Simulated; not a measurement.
# Ru chain started as a zigzag under tension and compression, part 2 of 2

Does stretching change the magnetism or the channel count of the Ru chain started as a zigzag?

DFT PBE, plane waves, PAW; relaxation of a chain's period (the session's first sound run).

So far, conductance of the lead as this run defines it (G₀): step 4 (the chain at a fixed length, period over the relaxed period …) 1.97; step 8 (other starting moments, period over the relaxed period 0.96 …) 1.74; step 10 (other starting moments, period over the relaxed period 1 …) 2.50; step 12 (other starting moments, period over the relaxed period 1.04 …) 2.50; step 14 (other starting moments, period over the relaxed period 1.08 …) 3.00.

## Step 15: At a strained period, period over the relaxed period 1.13, k-mesh 1×1×20

This step: DFT PBE, plane waves, PAW; relaxation at a fixed period.

The period is set to 1.13 times the relaxed one and the atoms relax within it: the two rows can move towards or away from each other, so bond angles take up part of the strain.

The cell differs from the one that the last finished run ended in (c 3.910 → 4.091 Å).

File input.yaml:

```yaml
crystal:
  lattice:
    - [9.0, 0.0, 0.0]
    - [0.0, 7.5, 0.0]
    - [0.0, 0.0, 4.0907582357]
  atoms:
    - { symbol: Ru, position: [0.429796408, 0.5, 0.0], spin: 0.52 }
    - { symbol: Ru, position: [0.570203592, 0.5, 0.5], spin: 0.52 }
magnetization:
  spin_polarized: true
kpoints:
  mp_grid: { grid: [1, 1, 20] }
scf:
  occupations: { method: fermi_dirac, width: 0.05 }
hamiltonian:
  xc: pbe
relax:
  max_steps: 40
```

Launch:

```
$ dft run input.yaml --threads 4 --pin off --max-ram 8192MiB --backend cpu --events-out ev --progress --plain --runs-dir out
```

Elapsed: 13 s, on 4 threads of Arm Neoverse V2, shared host; peak memory 0.57 GiB; 49 s of CPU time.

The relaxation ends 212 meV an atom lower, with a largest force component of 0.0042 eV/Å. The starting moments have collapsed: the run ends non-magnetic.

## Step 16: At a set period, period over the relaxed period 1.13, k-mesh 1×1×20

This step: DFT PBE, plane waves, PAW; channels and complex bands of a perfect chain.

The period is set to 1.13 times the relaxed one: the two rows can move towards or away from each other, so bond angles take up part of the strain.

input.yaml, the sections that differ from step 15:

```yaml
crystal:
  lattice:
    - [9.0, 0.0, 0.0]
    - [0.0, 7.5, 0.0]
    - [0.0, 0.0, 4.0907582357]
  atoms:
    - { symbol: Ru, position: [0.4496655864, 0.5, 0.0], spin: 2.0 }
    - { symbol: Ru, position: [0.5503344136, 0.5, 0.5], spin: 2.0 }
output:
  transmission:
    e_range: [-2, 2]
    de: 0.035
    kmesh: [1, 1]
    reduced_basis: true
    leads: [[0, 0]]
  stress: true
# magnetization, kpoints, scf, hamiltonian: as in step 15
# relax: removed
```

It took 41 s on 4 threads; peak memory 0.66 GiB.

Table of open channels of the lead by energy, zero at the Fermi level:

| energy (eV) | spin up | spin down |
| --- | --- | --- |
| -2.000 | 1 | 1 |
| -1.790 | 1 | 1 |
| -1.615 | 2 | 2 |
| -1.405 | 5 | 5 |
| -1.195 | 5 | 5 |
| -0.985 | 5 | 5 |
| -0.810 | 4 | 4 |
| -0.600 | 4 | 4 |
| -0.390 | 3 | 3 |
| -0.215 | 3 | 3 |
| -0.005 | 3 | 3 |
| 0.205 | 3 | 3 |
| 0.415 | 3 | 3 |
| 0.590 | 4 | 4 |
| 0.800 | 2 | 2 |
| 1.010 | 2 | 2 |
| 1.185 | 2 | 2 |
| 1.395 | 1 | 1 |
| 1.605 | 1 | 1 |
| 1.815 | 1 | 1 |

At the computed energy nearest the Fermi level there are 3 spin-up and 3 spin-down channels, and the thermal average gives 3.00 G₀. The change of length costs 0.305 eV a cell and leaves no moment.

## Step 17: At a strained period, period over the relaxed period 1.2, k-mesh 1×1×19

This step: DFT PBE, plane waves, PAW; relaxation at a fixed period.

The period is set to 1.2 times the relaxed one and the atoms relax within it: the two rows can move towards or away from each other, so bond angles take up part of the strain.

The cell differs from the one that the last finished run ended in (c 4.091 → 4.344 Å).

input.yaml, the sections that differ from step 16:

```yaml
crystal:
  lattice:
    - [9.0, 0.0, 0.0]
    - [0.0, 7.5, 0.0]
    - [0.0, 0.0, 4.3441680379]
  atoms:
    - { symbol: Ru, position: [0.429796408, 0.5, 0.0], spin: 0.52 }
    - { symbol: Ru, position: [0.570203592, 0.5, 0.5], spin: 0.52 }
kpoints:
  mp_grid: { grid: [1, 1, 19] }
relax:
  max_steps: 40
# magnetization, scf, hamiltonian: as in step 16
# output: removed
```

Run time: 25 s. Hardware: 4 threads; peak memory 0.58 GiB; 86 s of CPU time.

The relaxation ends 269 meV an atom lower, with a largest force component of 0.0028 eV/Å. No moment survives the cycle: this start ends non-magnetic.

## Step 18: At a set period, period over the relaxed period 1.2, k-mesh 1×1×19

This step: DFT PBE, plane waves, PAW; channels and complex bands of a perfect chain.

The period is set to 1.2 times the relaxed one: the two rows can move towards or away from each other, so bond angles take up part of the strain.

input.yaml, the sections that differ from step 17:

```yaml
crystal:
  lattice:
    - [9.0, 0.0, 0.0]
    - [0.0, 7.5, 0.0]
    - [0.0, 0.0, 4.3441680379]
  atoms:
    - { symbol: Ru, position: [0.4530911113, 0.5, 0.0], spin: 2.0 }
    - { symbol: Ru, position: [0.5469088887, 0.5, 0.5], spin: 2.0 }
output:
  transmission:
    e_range: [-2, 2]
    de: 0.035
    kmesh: [1, 1]
    reduced_basis: true
    leads: [[0, 0]]
  stress: true
# magnetization, kpoints, scf, hamiltonian: as in step 17
# relax: removed
```

It took 47 s on 4 threads; peak memory 0.63 GiB; 2.7 min of CPU time.

At the computed energy nearest the Fermi level there are 3 spin-up and 3 spin-down channels, and the thermal average gives 3.01 G₀. The change of length costs 0.854 eV a cell and leaves no moment.

## Step 19: At a strained period, period over the relaxed period 1.3, k-mesh 1×1×17

This step: DFT PBE, plane waves, PAW; relaxation at a fixed period.

The period is set to 1.3 times the relaxed one and the atoms relax within it: the two rows can move towards or away from each other, so bond angles take up part of the strain.

The cell differs from the one that the last finished run ended in (c 4.344 → 4.706 Å).

input.yaml, the sections that differ from step 18:

```yaml
crystal:
  lattice:
    - [9.0, 0.0, 0.0]
    - [0.0, 7.5, 0.0]
    - [0.0, 0.0, 4.706182041]
  atoms:
    - { symbol: Ru, position: [0.429796408, 0.5, 0.0], spin: 0.52 }
    - { symbol: Ru, position: [0.570203592, 0.5, 0.5], spin: 0.52 }
kpoints:
  mp_grid: { grid: [1, 1, 17] }
relax:
  max_steps: 40
# magnetization, scf, hamiltonian: as in step 18
# output: removed
```

The job ended after 15 s (4 threads; peak memory 0.59 GiB).

The relaxation ends 346 meV an atom lower, with a largest force component of 2.6e-4 eV/Å.

## Step 20: The series together

Times are for 4 threads of Arm Neoverse V2, shared host. The series side by side:

| no. | period over the relaxed period | k-mesh | free energy less the lowest (eV) | total moment (μB) | absolute moment (μB) | time | memory (GiB) |
| --- | --- | --- | --- | --- | --- | --- | --- |
| 1 | 0.88 | 1×1×26 | 0 | 4.289 | 4.380 | 6.6 s | 0.52 |
| 2 | 0.92 | 1×1×25 | 0.05197 | 3.930 | 4.013 | 7.7 s | 0.52 |
| 3 | 0.96 | 1×1×24 | 0.06852 | 3.479 | 3.536 | 12 s | 0.54 |
| 4 | 1 | 1×1×23 | 0.06004 | 1.511 | 1.533 | 4.6 s | 0.53 |
| 5 | 1.04 | 1×1×22 | 0.1221 | 1.555 | 1.561 | 9.9 s | 0.55 |
| 6 | 1.08 | 1×1×21 | 0.1985 | 0 | 0 | 13 s | 0.56 |
| 7 | 1.13 | 1×1×20 | 0.3667 | 0 | 0 | 13 s | 0.57 |
| 8 | 1.2 | 1×1×19 | 0.9095 | 0 | 0 | 25 s | 0.58 |
| 9 | 1.3 | 1×1×17 | 1.584 | 2.473 | 2.476 | 15 s | 0.59 |

## Step 21: At a set period, period over the relaxed period 1.3, k-mesh 1×1×17

This step: DFT PBE, plane waves, PAW; channels and complex bands of a perfect chain.

The period is set to 1.3 times the relaxed one: the two rows can move towards or away from each other, so bond angles take up part of the strain.

input.yaml, the sections that differ from step 19:

```yaml
crystal:
  lattice:
    - [9.0, 0.0, 0.0]
    - [0.0, 7.5, 0.0]
    - [0.0, 0.0, 4.706182041]
  atoms:
    - { symbol: Ru, position: [0.4999318396, 0.5, 0.0], spin: 0.93 }
    - { symbol: Ru, position: [0.5000681604, 0.5, 0.5], spin: 0.93 }
output:
  transmission:
    e_range: [-2, 2]
    de: 0.035
    kmesh: [1, 1]
    reduced_basis: true
    leads: [[0, 0]]
  stress: true
# magnetization, kpoints, scf, hamiltonian: as in step 19
# relax: removed
```

Elapsed: 96 s, on 4 threads; peak memory 0.75 GiB; 4.9 min of CPU time.

Open channels of the lead against energy, zero at the Fermi level:

| energy (eV) | spin up | spin down |
| --- | --- | --- |
| -2.000 | 3 | 3 |
| -1.895 | 3 | 3 |
| -1.790 | 3 | 3 |
| -1.685 | 5 | 3 |
| -1.615 | 5 | 3 |
| -1.510 | 5 | 3 |
| -1.405 | 5 | 3 |
| -1.300 | 4 | 3 |
| -1.195 | 4 | 3 |
| -1.090 | 4 | 3 |
| -0.985 | 6 | 3 |
| -0.915 | 6 | 3 |
| -0.810 | 6 | 3 |
| -0.705 | 6 | 4 |
| -0.600 | 6 | 6 |
| -0.495 | 4 | 6 |
| -0.390 | 4 | 6 |
| -0.285 | 4 | 6 |
| -0.215 | 4 | 4 |
| -0.110 | 4 | 4 |
| -0.005 | 4 | 4 |
| 0.100 | 4 | 4 |
| 0.205 | 4 | 6 |
| 0.310 | 4 | 6 |
| 0.415 | 4 | 6 |
| 0.485 | 4 | 6 |
| 0.590 | 4 | 6 |
| 0.695 | 4 | 4 |
| 0.800 | 4 | 4 |
| 0.905 | 3 | 4 |
| 1.010 | 3 | 4 |
| 1.115 | 3 | 4 |
| 1.185 | 3 | 4 |
| 1.290 | 3 | 4 |
| 1.395 | 3 | 4 |
| 1.500 | 1 | 4 |
| 1.605 | 1 | 4 |
| 1.710 | 1 | 4 |
| 1.815 | 1 | 3 |
| 1.885 | 1 | 3 |

At the computed energy nearest the Fermi level there are 4 spin-up and 4 spin-down channels, and the thermal average gives 4.01 G₀. The change of length costs 1.513 eV a cell and leaves an absolute moment of 2.61 μB a cell.

## Step 22: The series together

Times are for 4 threads of Arm Neoverse V2, shared host. The series side by side:

| no. | period over the relaxed period | conductance of the lead as this run defines it (G₀) | absolute moment (μB) | energy at zero smearing less the lowest (eV) | time | memory (GiB) |
| --- | --- | --- | --- | --- | --- | --- |
| 1 | 0.88 | 1.969 | 4.380 | 0 | 44 s | 0.64 |
| 2 | 0.92 | 0.3553 | 4.013 | 0.05467 | 2.2 min | 0.72 |
| 3 | 0.96 | 1.737 | 3.536 | 0.07239 | 47 s | 0.68 |
| 4 | 1 | 2.500 | 1.534 | 0.06385 | 45 s | 0.65 |
| 5 | 1.04 | 2.500 | 1.561 | 0.1261 | 43 s | 0.65 |
| 6 | 1.08 | 3.000 | 0 | 0.2009 | 36 s | 0.61 |
| 7 | 1.13 | 3.000 | 0 | 0.3688 | 41 s | 0.66 |
| 8 | 1.2 | 3.009 | 0 | 0.9179 | 47 s | 0.63 |
| 9 | 1.3 | 4.006 | 2.612 | 1.577 | 96 s | 0.75 |

## Step 23: A repeat with changed settings

This step: DFT PBE, plane waves, PAW; channels and complex bands of a perfect chain; changed: accuracy = "low".

The atoms of the run at the relaxed period are kept and the input is varied, to see whether the result depends on it.

input.yaml, the sections that differ from step 21:

```yaml
crystal:
  lattice:
    - [9.0, 0.0, 0.0]
    - [0.0, 7.5, 0.0]
    - [0.0, 0.0, 3.6201400316]
  atoms:
    - { symbol: Ru, position: [0.4299957826, 0.5, 0.0], spin: 0.51 }
    - { symbol: Ru, position: [0.5700042174, 0.5, 0.5], spin: 0.51 }
kpoints:
  mp_grid: { grid: [1, 1, 23] }
accuracy: low
# magnetization, scf, hamiltonian, output: as in step 21
```

Wall time 46 s (4 threads); peak memory 0.65 GiB; 2.5 min of CPU time.

Residual by cycle:

cycle, log10 residual and a bar from the least value:
```
        1        0.5 ##############################
        2       -0.2 ############################
        3       -1.5 ########################
        4       -2.6 #####################
        5       -3.7 #################
        6       -4.5 ###############
        7       -5.3 ############
        8       -6.1 ##########
        9       -8.3 ###
       10       -9.3
```

The run finished with changed settings (accuracy = "low"); it serves as a test.

## Step 24: What came out

```yaml
relaxed_cell_length: 3.620 Å
conductance_at_period_x_0p88: 1.97 G₀
conductance_at_period_x_1p0: 2.50 G₀
conductance_at_period_x_1p13: 3.00 G₀
conductance_at_period_x_1p3: 4.01 G₀
absolute_moment_at_period_x_0p88: 4.38 μB
absolute_moment_at_period_x_1p0: 1.53 μB
absolute_moment_at_period_x_1p3: 2.61 μB
```

The conductance goes from 1.97 G₀ at the shortest period to 4.01 G₀ at the longest, while the magnetic state changes too. At 0.88 times the period the energy lies 64 meV a cell under that at the relaxed period, with 4.38 μB against 1.53 μB: the relaxation found a local minimum of another magnetic state. At the relaxed period it forms two rows 1.26 Å apart, with 2.21 Å between atoms of unlike rows and 3.62 Å along a row: a zigzag. Transport is coherent and elastic here: the atoms are frozen, so scattering by vibrations plays no part. No search over magnetic orders was made; another may lie lower.

[Logs are printed without paths, hosts, clocks, repeated set-up lines and the standing remarks that a program may print on its own settings, such as how far it seeks lower states.]

[Hosts, paths, dates, database ids (printed as entryN), source tags and the programs' standing remarks are cut or masked in the printed files.]
